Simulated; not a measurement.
# Gaps and decay in ZnSe/CdS stacks, part 4 of 5

Aim: gap, minibands and decay constants of ZnSe/CdS superlattices of several periods. The crystals are ZnSe zinc blende(001) and CdS zinc blende(001), on a common net of side 4.059 Å (+0.0 % and -3.4 % against typed lattice constants near PBE's). Layer spacings come from each crystal relaxed along the normal on that net, and the joins take bond lengths estimated from both crystals. The stacks are then relaxed. The first steps treat the bulk crystals alone. LDA has lattice constants of its own, so the true strain differs.

LDA DFT, plane waves, PAW files (the session's first sound run).

So far, gap on the k-mesh (eV): step 3 (band edges, strain 0.0001, crystal ZnSe zinc blende(001)) 0.992; step 5 (band edges, strain -0.0336, crystal CdS zinc blende(001)) 0.943.

### Step 9. Relaxation, stack ZnSe 8 / CdS 8, atomic layers of each crystal 8×8

This step: LDA DFT, plane waves, PAW files.

System of this step: ZnSe (8) / CdS (8). The cell holds 16 atoms: 4 Se, 4 Zn, 4 S and 4 Cd. Cell: a = 4.059 Å, b = 4.059 Å, c = 22.205 Å, α = 90.0°, β = 90.0°, γ = 90.0°. Regions: 0: ZnSe, 8 atoms (4 Se and 4 Zn); 1: CdS, 8 atoms (4 S and 4 Cd). The structure's axis is c.

The stack is relaxed at a fixed cell, since the spacings at the joins were only estimated. The total length stays as laid.

input.yaml reads:

```yaml
crystal:
  lattice:
    - [4.059, 0.0, 0.0]
    - [0.0, 4.059, 0.0]
    - [0.0, 0.0, 22.2052798513]
  atoms:
    - { symbol: Se, position: [0.5, 0.0, 0.0] }
    - { symbol: Zn, position: [0.5, 0.5, 0.0602593248] }
    - { symbol: Se, position: [0.0, 0.5, 0.1205186496] }
    - { symbol: Zn, position: [0.0, 0.0, 0.1807779744] }
    - { symbol: Se, position: [0.5, 0.0, 0.2410372992] }
    - { symbol: Zn, position: [0.5, 0.5, 0.301296624] }
    - { symbol: Se, position: [0.0, 0.5, 0.3615559488] }
    - { symbol: Zn, position: [0.0, 0.0, 0.4218152736] }
    - { symbol: S, position: [0.5, 0.0, 0.4682061886] }
    - { symbol: Cd, position: [0.5, 0.5, 0.5332544612] }
    - { symbol: S, position: [0.0, 0.5, 0.5983027339] }
    - { symbol: Cd, position: [0.0, 0.0, 0.6633510065] }
    - { symbol: S, position: [0.5, 0.0, 0.7283992792] }
    - { symbol: Cd, position: [0.5, 0.5, 0.7934475518] }
    - { symbol: S, position: [0.0, 0.5, 0.8584958244] }
    - { symbol: Cd, position: [0.0, 0.0, 0.9235440971] }
kpoints:
  mp_grid: { grid: [6, 6, 2] }
scf:
  occupations: { method: fixed }
  max_iter: 120
hamiltonian:
  xc: lda
output:
  eigenvalues: false
  forces: true
relax:
  f_tol: 0.02
  max_steps: 40
```

Launch:

```console
dft run input.yaml --threads 4 --pin off --max-ram 10240MiB --backend cpu --events-out ev --progress --plain --runs-dir out
```

Numbers of over 12 decimals in the logs are rounded to 6 here.

Log:

```text
[...]
Crystal: 16 atoms, lattice volume = 365.843 Å³
Basis set: ecut = 420 eV, 7179 PW (Γ)
Bands: 130, of which v1, the nominal top of the filled ones, is band 108 counted from 1 (107 counted from 0)
Symmetry: 4 space group operations
[...]
k-points: 32 of 72
[...]
SCF iter   1: F=—  HF=-70477.884879 eV  |F-HF|=—  |Δ(HF+E_count)|=         —  Δρ=7.21e-3  dr2=1.97e-1  ethr=1.77e-3  ⟨swp⟩=4.9  Hψ=11849  notcnv=0  defer=610
[...]
SCF iter   7: F=-70477.829996 eV  HF=-70477.829999 eV  |F-HF|=2.62e-6  |Δ(HF+E_count)|=   4.93e-6  Δρ=2.55e-5  dr2=1.84e-6  ethr=4.63e-9  ⟨swp⟩=4.1  Hψ=14399  notcnv=0
SCF 1 converged in 7 iterations: F = -70477.829996 eV  dr2 = 1.84e-6
[...]
relax step   1: F+E_penalty+E_count = -70477.82999640 eV  Δ(F+E_penalty+E_count) = +0.000e0 eV  max|allowed force component| = 5.754e-1 eV/Å  Δτ_max = 0.0000 Å  (7 SCF iters, dr2 threshold 1.00e-5 eV, accepted)
[...]
SCF iter   6: F=-70477.885034 eV  HF=-70477.885036 eV  |F-HF|=1.82e-6  |Δ(HF+E_count)|=   1.50e-6  Δρ=3.08e-5  dr2=4.32e-6  ethr=9.58e-9  ⟨swp⟩=4.5  Hψ=14116  notcnv=0
SCF 2 converged in 6 iterations: F = -70477.885034 eV  dr2 = 4.32e-6
[...]
relax step   2: F+E_penalty+E_count = -70477.88503399 eV  Δ(F+E_penalty+E_count) = -5.504e-2 eV  max|allowed force component| = 2.974e-1 eV/Å  Δτ_max = 0.0851 Å  (6 SCF iters, dr2 threshold 2.07e-5 eV, accepted)
SCF iter   1: F=—  HF=-70477.902861 eV  |F-HF|=—  |Δ(HF+E_count)|=         —  Δρ=1.51e-3  dr2=7.03e-3  ethr=2.31e-5  ⟨swp⟩=5.2  Hψ=8260  notcnv=0  defer=640
[...]
SCF iter   6: F=-70477.900988 eV  HF=-70477.900988 eV  |F-HF|=5.18e-7  |Δ(HF+E_count)|=   1.41e-6  Δρ=1.34e-5  dr2=8.29e-7  ethr=2.56e-9  ⟨swp⟩=4.2  Hψ=13976  notcnv=0
SCF 3 converged in 6 iterations: F = -70477.900988 eV  dr2 = 8.29e-7
relax step   3: F+E_penalty+E_count = -70477.90098764 eV  Δ(F+E_penalty+E_count) = -1.595e-2 eV  max|allowed force component| = 9.975e-2 eV/Å  Δτ_max = 0.0258 Å  (6 SCF iters, dr2 threshold 5.53e-6 eV, accepted)
[...]
relax step   4: F+E_penalty+E_count = -70477.90196469 eV  Δ(F+E_penalty+E_count) = -9.770e-4 eV  max|allowed force component| = 3.142e-2 eV/Å  Δτ_max = 0.0119 Å  (5 SCF iters, dr2 threshold 1.12e-6 eV, accepted)
SCF iter   1: F=—  HF=-70477.901847 eV  |F-HF|=—  |Δ(HF+E_count)|=         —  Δρ=1.17e-4  dr2=3.94e-5  ethr=1.14e-7  ⟨swp⟩=2.8  Hψ=7682  notcnv=0  defer=640
[...]
SCF iter   5: F=-70477.902036 eV  HF=-70477.902036 eV  |F-HF|=2.20e-8  |Δ(HF+E_count)|=   3.45e-9  Δρ=2.83e-6  dr2=3.58e-8  ethr=4.63e-11  ⟨swp⟩=4.0  Hψ=13174  notcnv=0
SCF 5 converged in 5 iterations: F = -70477.902036 eV  dr2 = 3.58e-8
relax step   5: F+E_penalty+E_count = -70477.90203574 eV  Δ(F+E_penalty+E_count) = -7.105e-5 eV  max|allowed force component| = 3.563e-3 eV/Å  Δτ_max = 0.0029 Å  (5 SCF iters, accepted)
SCF converged after 5 iterations
Free energy (F): -70477.902036 eV
[...]
Internal energy: -70477.902036 eV  (E = F + TS)
E sigma→0 (E₀):  -70477.902036 eV
Fermi energy:    7.190748 eV
[...]
--- Forces (eV/Å), atoms counted from 1 ---
  atom   1  Se     0.00000000     0.00000000    -0.00000355
  atom   2  Zn     0.00000000     0.00000000    -0.00037026
  atom   3  Se     0.00000000     0.00000000     0.00067272
  atom   4  Zn     0.00000000     0.00000000    -0.00096509
  atom   5  Se     0.00000000     0.00000000     0.00356652
  atom   6  Zn     0.00000000     0.00000000    -0.00325805
  atom   7  Se     0.00000000     0.00000000     0.00214583
  atom   8  Zn     0.00000000     0.00000000    -0.00187565
  atom   9  S      0.00000000     0.00000000    -0.00018373
  atom  10  Cd     0.00000000     0.00000000     0.00088988
  atom  11  S      0.00000000     0.00000000    -0.00161712
  atom  12  Cd     0.00000000     0.00000000     0.00226735
  atom  13  S      0.00000000     0.00000000    -0.00279694
  atom  14  Cd     0.00000000     0.00000000     0.00226132
  atom  15  S      0.00000000     0.00000000    -0.00294890
  atom  16  Cd     0.00000000     0.00000000     0.00227921
  max |Σ_I F_I| component: 6.35e-5 eV/Å
--- Relaxed structure (5 steps of the walk, 5 accepted, 0 SCFs on fresh bases) ---
  F+E_penalty+E_count = -70477.90203574 eV   max|allowed force component| = 3.563e-3 eV/Å
  atoms:
    - { symbol: Se, position: [0.5, 0.0, -0.00184256] }
    - { symbol: Zn, position: [0.5, 0.5, 0.057739] }
    - { symbol: Se, position: [0.0, 0.5, 0.117939] }
    - { symbol: Zn, position: [0.0, 0.0, 0.178048] }
    - { symbol: Se, position: [0.5, 0.0, 0.238161] }
    - { symbol: Zn, position: [0.5, 0.5, 0.298326] }
    - { symbol: Se, position: [0.0, 0.5, 0.358265] }
    - { symbol: Zn, position: [0.0, 0.0, 0.418248] }
    - { symbol: S, position: [0.5, 0.0, 0.471013] }
    - { symbol: Cd, position: [0.5, 0.5, 0.536325] }
    - { symbol: S, position: [0.0, 0.5, 0.601282] }
    - { symbol: Cd, position: [0.0, 0.0, 0.666216] }
    - { symbol: S, position: [0.5, 0.0, 0.731178] }
    - { symbol: Cd, position: [0.5, 0.5, 0.796091] }
    - { symbol: S, position: [0.0, 0.5, 0.861142] }
    - { symbol: Cd, position: [0.0, 0.0, 0.926133] }
[...]
```

The job ended after 2.8 min (4 threads of Arm Neoverse V1, shared host; peak memory 1.7 GiB).

Step by step:

```
step  energy less that of the first step (eV)  largest force component (eV/Å)
   1                                   0.0000                          0.5754
   2                                  -0.0550                          0.2974
   3                                  -0.0710                          0.0998
   4                                  -0.0720                          0.0314
   5                                  -0.0720                          0.0036
```

The run keeps the 4 symmetry operations that it works with, so distortions that break them were not tested.

The atoms that moved most (Å):

```csv
atom,dx,dy,dz,length
Zn8,0.000,0.000,-0.079,0.079
Se7,0.000,0.000,-0.073,0.073
Cd10,0.000,0.000,0.068,0.068
S11,0.000,0.000,0.066,0.066
Zn6,0.000,0.000,-0.066,0.066
Se5,0.000,0.000,-0.064,0.064
Cd12,0.000,0.000,0.064,0.064
S9,0.000,0.000,0.062,0.062
```

Final coordinates:

```cif
data_structure
_symmetry_space_group_name_H-M 'P 1'
_symmetry_Int_Tables_number 1
_cell_length_a 4.0590
_cell_length_b 4.0590
_cell_length_c 22.2053
_cell_angle_alpha 90.000
_cell_angle_beta 90.000
_cell_angle_gamma 90.000
_cell_volume 365.84
loop_
_atom_site_label
_atom_site_type_symbol
_atom_site_fract_x
_atom_site_fract_y
_atom_site_fract_z
_atom_site_occupancy
Se1 Se 0.50000 0.00000 0.99816 1
Zn2 Zn 0.50000 0.50000 0.05774 1
Se3 Se 0.00000 0.50000 0.11794 1
Zn4 Zn 0.00000 0.00000 0.17805 1
Se5 Se 0.50000 0.00000 0.23816 1
Zn6 Zn 0.50000 0.50000 0.29833 1
Se7 Se 0.00000 0.50000 0.35826 1
Zn8 Zn 0.00000 0.00000 0.41825 1
S9 S 0.50000 0.00000 0.47101 1
Cd10 Cd 0.50000 0.50000 0.53633 1
S11 S 0.00000 0.50000 0.60128 1
Cd12 Cd 0.00000 0.00000 0.66622 1
S13 S 0.50000 0.00000 0.73118 1
Cd14 Cd 0.50000 0.50000 0.79609 1
S15 S 0.00000 0.50000 0.86114 1
Cd16 Cd 0.00000 0.00000 0.92613 1
```

This step gave:

* free energy: -70477.9020 eV
* Fermi energy: 7.191 eV

The largest force component on a free atom ends at 0.0036 eV/Å.

### Step 10. Band edges of the superlattice, atomic layers of each crystal 8×8, k-mesh 6×6×2

Another period, with its own band edges.

input.yaml reads:

```yaml
crystal:
  lattice:
    - [4.059, 0.0, 0.0]
    - [0.0, 4.059, 0.0]
    - [0.0, 0.0, 22.2052798513]
  atoms:
    - { symbol: Se, position: [0.5, 0.0, -0.0018425583] }
    - { symbol: Zn, position: [0.5, 0.5, 0.0577389613] }
    - { symbol: Se, position: [0.0, 0.5, 0.1179391693] }
    - { symbol: Zn, position: [0.0, 0.0, 0.178047572] }
    - { symbol: Se, position: [0.5, 0.0, 0.2381609353] }
    - { symbol: Zn, position: [0.5, 0.5, 0.298326363] }
    - { symbol: Se, position: [0.0, 0.5, 0.3582648563] }
    - { symbol: Zn, position: [0.0, 0.0, 0.4182476606] }
    - { symbol: S, position: [0.5, 0.0, 0.4710131575] }
    - { symbol: Cd, position: [0.5, 0.5, 0.5363252921] }
    - { symbol: S, position: [0.0, 0.5, 0.6012816912] }
    - { symbol: Cd, position: [0.0, 0.0, 0.6662155455] }
    - { symbol: S, position: [0.5, 0.0, 0.7311780064] }
    - { symbol: Cd, position: [0.5, 0.5, 0.7960908462] }
    - { symbol: S, position: [0.0, 0.5, 0.8611416491] }
    - { symbol: Cd, position: [0.0, 0.0, 0.9261330896] }
kpoints:
  mp_grid: { grid: [6, 6, 2] }
  band_path: { path: [VBM, CBM], npoints: 24 }
scf:
  occupations: { method: fixed }
  max_iter: 120
hamiltonian:
  xc: lda
output:
  eigenvalues: true
  write_potential: true
  write_density: true
  volumetric_format: npy
```

Log:

```text
[...]
Crystal: 16 atoms, lattice volume = 365.843 Å³
Basis set: ecut = 420 eV, 7179 PW (Γ)
Bands: 130, of which v1, the nominal top of the filled ones, is band 108 counted from 1 (107 counted from 0)
Symmetry: 4 space group operations
[...]
k-points: 32 of 72
[...]
SCF iter   1: F=—  HF=-70477.957233 eV  |F-HF|=—  |Δ(HF+E_count)|=         —  Δρ=7.23e-3  dr2=1.98e-1  ethr=1.77e-3  ⟨swp⟩=5.0  Hψ=12362  notcnv=0  defer=622
[...]
SCF iter   9: F=-70477.902036 eV  HF=-70477.902036 eV  |F-HF|=6.46e-9  |Δ(HF+E_count)|=   1.34e-7  Δρ=2.84e-6  dr2=2.56e-8  ethr=4.63e-11  ⟨swp⟩=9.9  Hψ=20801  notcnv=0
SCF 1 converged in 9 iterations: F = -70477.902036 eV  dr2 = 2.56e-8
[...]
SCF converged after 9 iterations
Free energy (F): -70477.902036 eV
[...]
Internal energy: -70477.902036 eV  (E = F + TS)
E sigma→0 (E₀):  -70477.902036 eV
Fermi energy:    7.190827 eV
[...]
--- Band table (eV; the first three rows and the last of 32) ---
  k-point 0: bands = [... 104 lower, 6.6718, 7.1087, 7.1451, 7.1908, 8.1134, 9.4651, 9.4861, 9.9575, ... 18 higher]
  k-point 1: bands = [... 104 lower, 6.8282, 6.8703, 7.0620, 7.1684, 8.5755, 8.7331, 9.8938, 10.0953, ... 18 higher]
  k-point 2: bands = [... 104 lower, 6.6448, 6.8198, 6.9738, 7.1077, 9.1368, 9.6009, 9.7996, 10.2337, ... 18 higher]
  k-point 31: bands = [... 104 lower, 4.9188, 4.9816, 5.0617, 5.0642, 10.3119, 10.3620, 10.4384, 10.4804, ... 18 higher]
```

Wall time 6.5 min (4 threads); peak memory 2.3 GiB.

This step gave:

```
gap on the k-mesh : 0.9226 eV
gap on path       : 0.9226 eV, by band count; negative where bands overlap
```

Levels at VBM (eV): -7.97, -7.94, -7.91, -7.83, -7.83, -7.81, -7.79, -7.65, -7.63, -7.63, -7.60, -7.57, -7.55, -7.37, -6.71, -6.70, -6.69, -6.68, -6.68, -6.64, -6.63, -6.56, -6.55, -6.47, -6.47, -6.45, -6.43, -6.31, -6.31, -6.30, -6.29, -6.27, -6.25, -6.16, -4.55, -3.95, -3.94, -2.74, -2.72, -2.56.

The searched edges give 0.923 eV, as on the mesh.

For the gap on the k-mesh, step 7 gave 0.903 eV; this run, with 16 atoms and atomic layers of each crystal 8×8, gives 0.923 eV.

### Step 11. Minibands and complex bands along the stacking, atomic layers of each crystal 8×8

This step: LDA DFT, plane waves, PAW files; complex bands by layer matching along the plane's normal.

The whole cell is now the period, so open channels are minibands and Im kz is the decay through the stack.

Edit input.yaml of step 10 so:

```diff
@@ -24,3 +24,2 @@
   mp_grid: { grid: [6, 6, 2] }
-  band_path: { path: [VBM, CBM], npoints: 24 }
 scf:
@@ -32,4 +31,6 @@
   eigenvalues: true
-  write_potential: true
-  write_density: true
-  volumetric_format: npy
+  transmission:
+    leads: [[0, 0]]
+    kpoints: [[0.0, 0.0], [0.5, 0.0]]
+    e_range: [-1.5, 2.42]
+    de: 0.06
```

Log:

```text
[...]
Crystal: 16 atoms, lattice volume = 365.843 Å³
Basis set: ecut = 420 eV, 7179 PW (Γ)
Bands: 130, of which v1, the nominal top of the filled ones, is band 108 counted from 1 (107 counted from 0)
Symmetry: 4 space group operations
[...]
k-points: 32 of 72
[...]
SCF iter   1: F=—  HF=-70477.957233 eV  |F-HF|=—  |Δ(HF+E_count)|=         —  Δρ=7.23e-3  dr2=1.98e-1  ethr=1.77e-3  ⟨swp⟩=5.0  Hψ=12362  notcnv=0  defer=622
[...]
SCF iter   9: F=-70477.902036 eV  HF=-70477.902036 eV  |F-HF|=6.46e-9  |Δ(HF+E_count)|=   1.34e-7  Δρ=2.84e-6  dr2=2.56e-8  ethr=4.63e-11  ⟨swp⟩=9.9  Hψ=20801  notcnv=0
SCF 1 converged in 9 iterations: F = -70477.902036 eV  dr2 = 2.56e-8
[...]
transmission: 28 of 56 steps passed
transmission: 56 of 56 steps passed
SCF converged after 9 iterations
Free energy (F): -70477.902036 eV
[...]
Internal energy: -70477.902036 eV  (E = F + TS)
E sigma→0 (E₀):  -70477.902036 eV
Fermi energy:    7.190827 eV
[...]
--- Band table (eV; the first three rows and the last of 32) ---
  k-point 0: bands = [... 104 lower, 6.6718, 7.1087, 7.1451, 7.1908, 8.1134, 9.4651, 9.4861, 9.9575, ... 18 higher]
  k-point 1: bands = [... 104 lower, 6.8282, 6.8703, 7.0620, 7.1684, 8.5755, 8.7331, 9.8938, 10.0953, ... 18 higher]
  k-point 2: bands = [... 104 lower, 6.6448, 6.8198, 6.9738, 7.1077, 9.1368, 9.6009, 9.7996, 10.2337, ... 18 higher]
  k-point 31: bands = [... 104 lower, 4.9188, 4.9816, 5.0617, 5.0642, 10.3119, 10.3620, 10.4384, 10.4804, ... 18 higher]
--- Transmission ---
  basis      : 145 plane waves across, 28 finite elements along
  points     : 2, as listed
[...]
crystal 0  : S4Cd4Se4Zn4, at the sites [0, 0], period 22.2053 Å: whole cells are its period
[...]
channels       : 0.000000e0 a spin
[...]
slowest decay  : 0.0775 /Å at (0.0000, 0.0000)
```

Run time: 85 s. Hardware: 4 threads; peak memory 1.7 GiB; 5.6 min of CPU time.

Numbers from this step:

* decay constant at the filling level, zone centre: 0.0775 Å⁻¹
* decay constant at the filling level, slowest listed point: 0.0775 Å⁻¹

Lower lead, k parallel (0, 0); values up to 0.8116 1/Å, a degenerate pair printed once or twice; energies at which all values exceed this have no row. The Im kz of the slowest decaying states by energy, zero at the highest filled level on the SCF mesh:

```
energy (eV)  decay 1 (Å⁻¹)  decay 2 (Å⁻¹)  decay 3 (Å⁻¹)  decay 4 (Å⁻¹)
      -1.50              -              -              -              -
      -1.32              -              -              -              -
      -1.20              -              -              -              -
      -1.02         0.0403              -              -              -
      -0.90        0.00427         0.0411              -              -
      -0.72              -              -              -              -
      -0.54        0.00602         0.0119         0.0140              -
      -0.42              -              -              -              -
      -0.24         0.0569         0.0914              -              -
      -0.12          0.103              -              -              -
       0.00        0.00908         0.0335          0.128              -
       0.06         0.0491          0.131          0.163              -
       0.24         0.0714          0.223          0.233              -
       0.36         0.0770          0.260          0.266              -
       0.54         0.0760          0.302          0.305          0.808
       0.66         0.0689          0.325          0.326          0.789
       0.84         0.0432          0.353          0.354          0.761
       1.02          0.376          0.376          0.731              -
       1.14          0.389          0.389          0.710              -
       1.32          0.406          0.406          0.677              -
       1.44         0.0135          0.415          0.416          0.654
       1.62          0.428          0.429          0.619              -
       1.80          0.438          0.439          0.580              -
       1.92          0.444          0.444          0.553              -
       2.10          0.450          0.451          0.509              -
       2.22          0.454          0.455          0.477              -
       2.40          0.422          0.458          0.459              -
```

Lower lead, k parallel (0, 0). Re kz of states that move upwards against energy, zero at the highest filled level on the SCF mesh:

| energy (eV) | channel 1 (Å⁻¹) | channel 2 (Å⁻¹) | channel 3 (Å⁻¹) |
| --- | --- | --- | --- |
| -1.50 | -0.0398 | -0.0375 | -0.0367 |
| -1.32 | -0.00268 | 0.0246 | 0.0277 |
| -1.14 | 0.0305 | 0.0850 | 0.100 |
| -0.96 | 0.0645 | - | - |
| -0.78 | -0.100 | -0.0855 | 0.0990 |
| -0.60 | -0.0182 | -0.0158 | - |
| -0.36 | -0.106 | 0.0917 | - |
| -0.18 | -0.0631 | - | - |
| 0.00 | - | - | - |
| 0.18 | - | - | - |
| 0.36 | - | - | - |
| 0.54 | - | - | - |
| 0.72 | - | - | - |
| 0.90 | - | - | - |
| 1.08 | 0.0672 | - | - |
| 1.26 | 0.107 | - | - |
| 1.50 | - | - | - |
| 1.68 | -0.106 | - | - |
| 1.86 | -0.0743 | - | - |
| 2.04 | -0.0431 | - | - |
| 2.22 | -0.0114 | - | - |
| 2.40 | 0.0213 | - | - |

Lower lead, k parallel (0.5, 0); values up to 0.8116 1/Å, a degenerate pair printed once or twice; energies at which all values exceed this have no row. Im kz of the slowest decaying states against energy, zero at the highest filled level on the SCF mesh:

```csv
energy (eV),decay 1 (Å⁻¹),decay 2 (Å⁻¹),decay 3 (Å⁻¹),decay 4 (Å⁻¹)
-1.50,0.737,0.744,-,-
-1.32,0.618,0.622,-,-
-1.20,0.0171,0.0302,0.473,0.481
-1.02,0.0464,0.0540,0.268,0.320
-0.90,0.520,0.525,-,-
-0.72,0.0901,0.0929,0.630,0.636
-0.54,0.149,0.150,0.686,0.692
-0.42,0.174,0.174,0.711,0.717
-0.24,0.201,0.202,0.738,0.743
-0.12,0.215,0.216,0.751,0.756
0.00,0.227,0.227,0.762,0.766
0.06,0.232,0.232,0.766,0.770
0.24,0.244,0.244,0.776,0.780
0.36,0.250,0.251,0.780,0.784
0.54,0.257,0.257,0.785,0.789
0.66,0.259,0.259,0.786,0.790
0.84,0.260,0.260,0.787,0.791
1.02,0.259,0.259,0.786,0.789
1.14,0.256,0.256,0.784,0.788
1.32,0.249,0.249,0.781,0.784
1.44,0.243,0.243,0.778,0.781
1.62,0.230,0.231,0.772,0.776
1.80,0.213,0.214,0.766,0.769
1.92,0.198,0.199,0.761,0.764
2.10,0.170,0.172,0.752,0.756
2.22,0.146,0.147,0.746,0.749
2.40,0.0896,0.0920,0.737,0.740
```

At the listed wavevectors the last open channel is at -0.06 eV and the next at +0.96 eV on the grid. At +0.48 eV, the grid energy nearest the filling level (the middle of the gap on the SCF mesh), the slowest state at the listed wavevectors decays with κ = 0.0775 Å⁻¹, its amplitude falling by e over 13 Å.

(Part 4 of 5 ends here.)

[Logs are printed without paths, hosts, clocks, repeated set-up lines and the standing remarks that a program may print on its own settings, such as how far it seeks lower states.]

[Hosts, paths, dates, database ids (printed as entryN), source tags and the programs' standing remarks are cut or masked in the printed files.]
